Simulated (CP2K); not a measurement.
2-mercaptothiophene has these distinct S atoms: S1 (bonded to C and H) and S6 (bonded to 2 C).

```xyz
10

S     2.7057   -0.0959   -0.1295
C     0.9550    0.0424   -0.0374
C     0.0597   -1.0079   -0.0996
C    -1.2944   -0.5775    0.0016
C    -1.4180    0.7844    0.1381
S     0.1267    1.5509    0.1449
H     2.9689    1.2232   -0.0120
H     0.3629   -2.0462   -0.2146
H    -2.1465   -1.2533   -0.0273
H    -2.3199    1.3798    0.2359
```

Their partial S L₂,₃ spectra (CP2K XAS_TDP, all-electron GAPW, PBEh(45%), aug-cc-pVDZ, TDA, GW2X-corrected core level, ZORA, spin–orbit coupling) are given in random order, each times the number of alike atoms.

Gaussian full width 0.5 eV, oscillator strength per eV, alike atoms added, rows of zeros left out:

| E (eV) | curve 1 | curve 2 |
| --- | --- | --- |
| 166.75 | 0.001 | 0.002 |
| 167.00 | 0.004 | 0.005 |
| 167.25 | 0.005 | 0.004 |
| 167.50 | 0.004 | 0.002 |
| 167.75 | 0.003 | 0.002 |
| 168.00 | 0.003 | 0.011 |
| 168.25 | 0.006 | 0.023 |
| 168.50 | 0.007 | 0.016 |
| 168.75 | 0.009 | 0.005 |
| 169.00 | 0.017 | 0.003 |
| 169.25 | 0.017 | 0.009 |
| 169.50 | 0.007 | 0.014 |
| 169.75 | 0.004 | 0.007 |
| 170.00 | 0.010 | 0.003 |
| 170.25 | 0.021 | 0.002 |
| 170.50 | 0.015 | 0.003 |
| 170.75 | 0.007 | 0.005 |
| 171.00 | 0.005 | 0.007 |
| 171.25 | 0.004 | 0.007 |
| 171.50 | 0.006 | 0.006 |
| 171.75 | 0.007 | 0.005 |
| 172.00 | 0.006 | 0.007 |
| 172.25 | 0.004 | 0.008 |
| 172.50 | 0.002 | 0.006 |
| 172.75 | 0.002 | 0.004 |
| 173.00 | 0.002 | 0.002 |
| 173.25 | 0.002 | 0.003 |

Q: Which curve belongs to which atom?

Curve 1: S6 (bonded to 2 C), leading line at 169.13 eV (f = 0.007 an atom). Curve 2: S1 (bonded to C and H), leading line at 168.29 eV (f = 0.003 an atom). The leading line of an atom is its first one with 35 % of the strongest within 2.5 eV of its lowest line over the strength cut. A line lies at the core ionisation energy, which rises as an atom loses charge to its neighbours or to a π system, less the term value, which is large for a low π* or σ* orbital with weight on that atom.

Cost of the run (CP2K, core-level spectrum, PBEh(45%), all-electron, C4H4S2, 10 atoms, basis aug-cc-pVDZ): 38 s of wall time on 2 threads of Arm Neoverse V2, shared host.

[Banner, clock and machine lines of the logs are left out without a mark of their own.]

[Logs are printed without paths, hosts, clocks, repeated set-up lines and the standing remarks that a program may print on its own settings, such as how far it seeks lower states.]

[Hosts, paths, dates, database ids (printed as entryN), source tags and the programs' standing remarks are cut or masked in the printed files.]
